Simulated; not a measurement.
Zr2CO2/Zr2CO2 (MXene bilayer), computed twice by G0W0.

The cell holds 10 atoms: 2 C, 4 Zr and 4 O. Cell: a = 3.313 Å, b = 3.313 Å, c = 44.100 Å, α = 90.0°, β = 90.0°, γ = 120.0°. Regions: layer 1 (Zr2CO2), 5 atoms (1 C, 2 Zr and 2 O); layer 2 (Zr2CO2), 5 atoms (1 C, 2 Zr and 2 O). Vacuum lies along c.

```xyz
10
Lattice="3.3135 0.0000 0.0000 -1.6567 2.8696 0.0000 0.0000 0.0000 44.1000" Properties=species:S:1:pos:R:3
C     0.0000    0.0000   19.0783
Zr    0.0000    1.9130   20.4544
Zr    1.6567    0.9565   17.7046
O     1.6567    0.9565   21.2790
O     0.0000    1.9130   16.8350
C     0.0000    0.0000   25.0217
Zr    0.0000    1.9130   26.3954
Zr    1.6567    0.9565   23.6456
O     1.6567    0.9565   27.2650
O     0.0000    1.9130   22.8210
```

The structure was relaxed with LDA. The runs that relaxed it are not among those shown.

The first (start LDA, 6×6×1 mesh, 388 empty bands, screening to 55 eV, PAW set soft_1 files; 8 threads of Arm Neoverse V2, shared host) gave, on its mesh: starting gap 0.81 eV, G0W0 gap 1.45 eV, mean of 1 + 4πα/V (set by the cell height) 3.68, 1.8 min.

**Question.** The second changes empty bands from 388 to 156 and screening cutoff (eV) from 55.0 to 30. What does it give?

It gave: starting gap 0.81 eV, G0W0 gap 1.39 eV, mean of 1 + 4πα/V (set by the cell height) 3.69, 36 s. The G0W0 gap moves by −0.07 eV, +0.00 eV from the start and −0.07 eV from the correction. Σc changes by +0.27 eV at the valence top and +0.21 eV at the conduction bottom, and Σx − Vxc between them by +0.00 eV.

Limits: not at the basis limit; coarse mesh for a sheet; no spin-orbit coupling.

[Paths, hosts, dates, memory and timing lines, banners, echoed tables and standing remarks are left out of the program output.]

[Logs are printed without paths, hosts, clocks, repeated set-up lines and the standing remarks that a program may print on its own settings, such as how far it seeks lower states.]

[Runs of the session that timed out or met a known fault of the program may be left out.]

[Cells called generated may have been cut or substituted from an entry of the Crystallography Open Database or the Materials Project.]

[Hosts, paths, dates, database ids (printed as entryN), source tags and the programs' standing remarks are cut or masked in the printed files.]
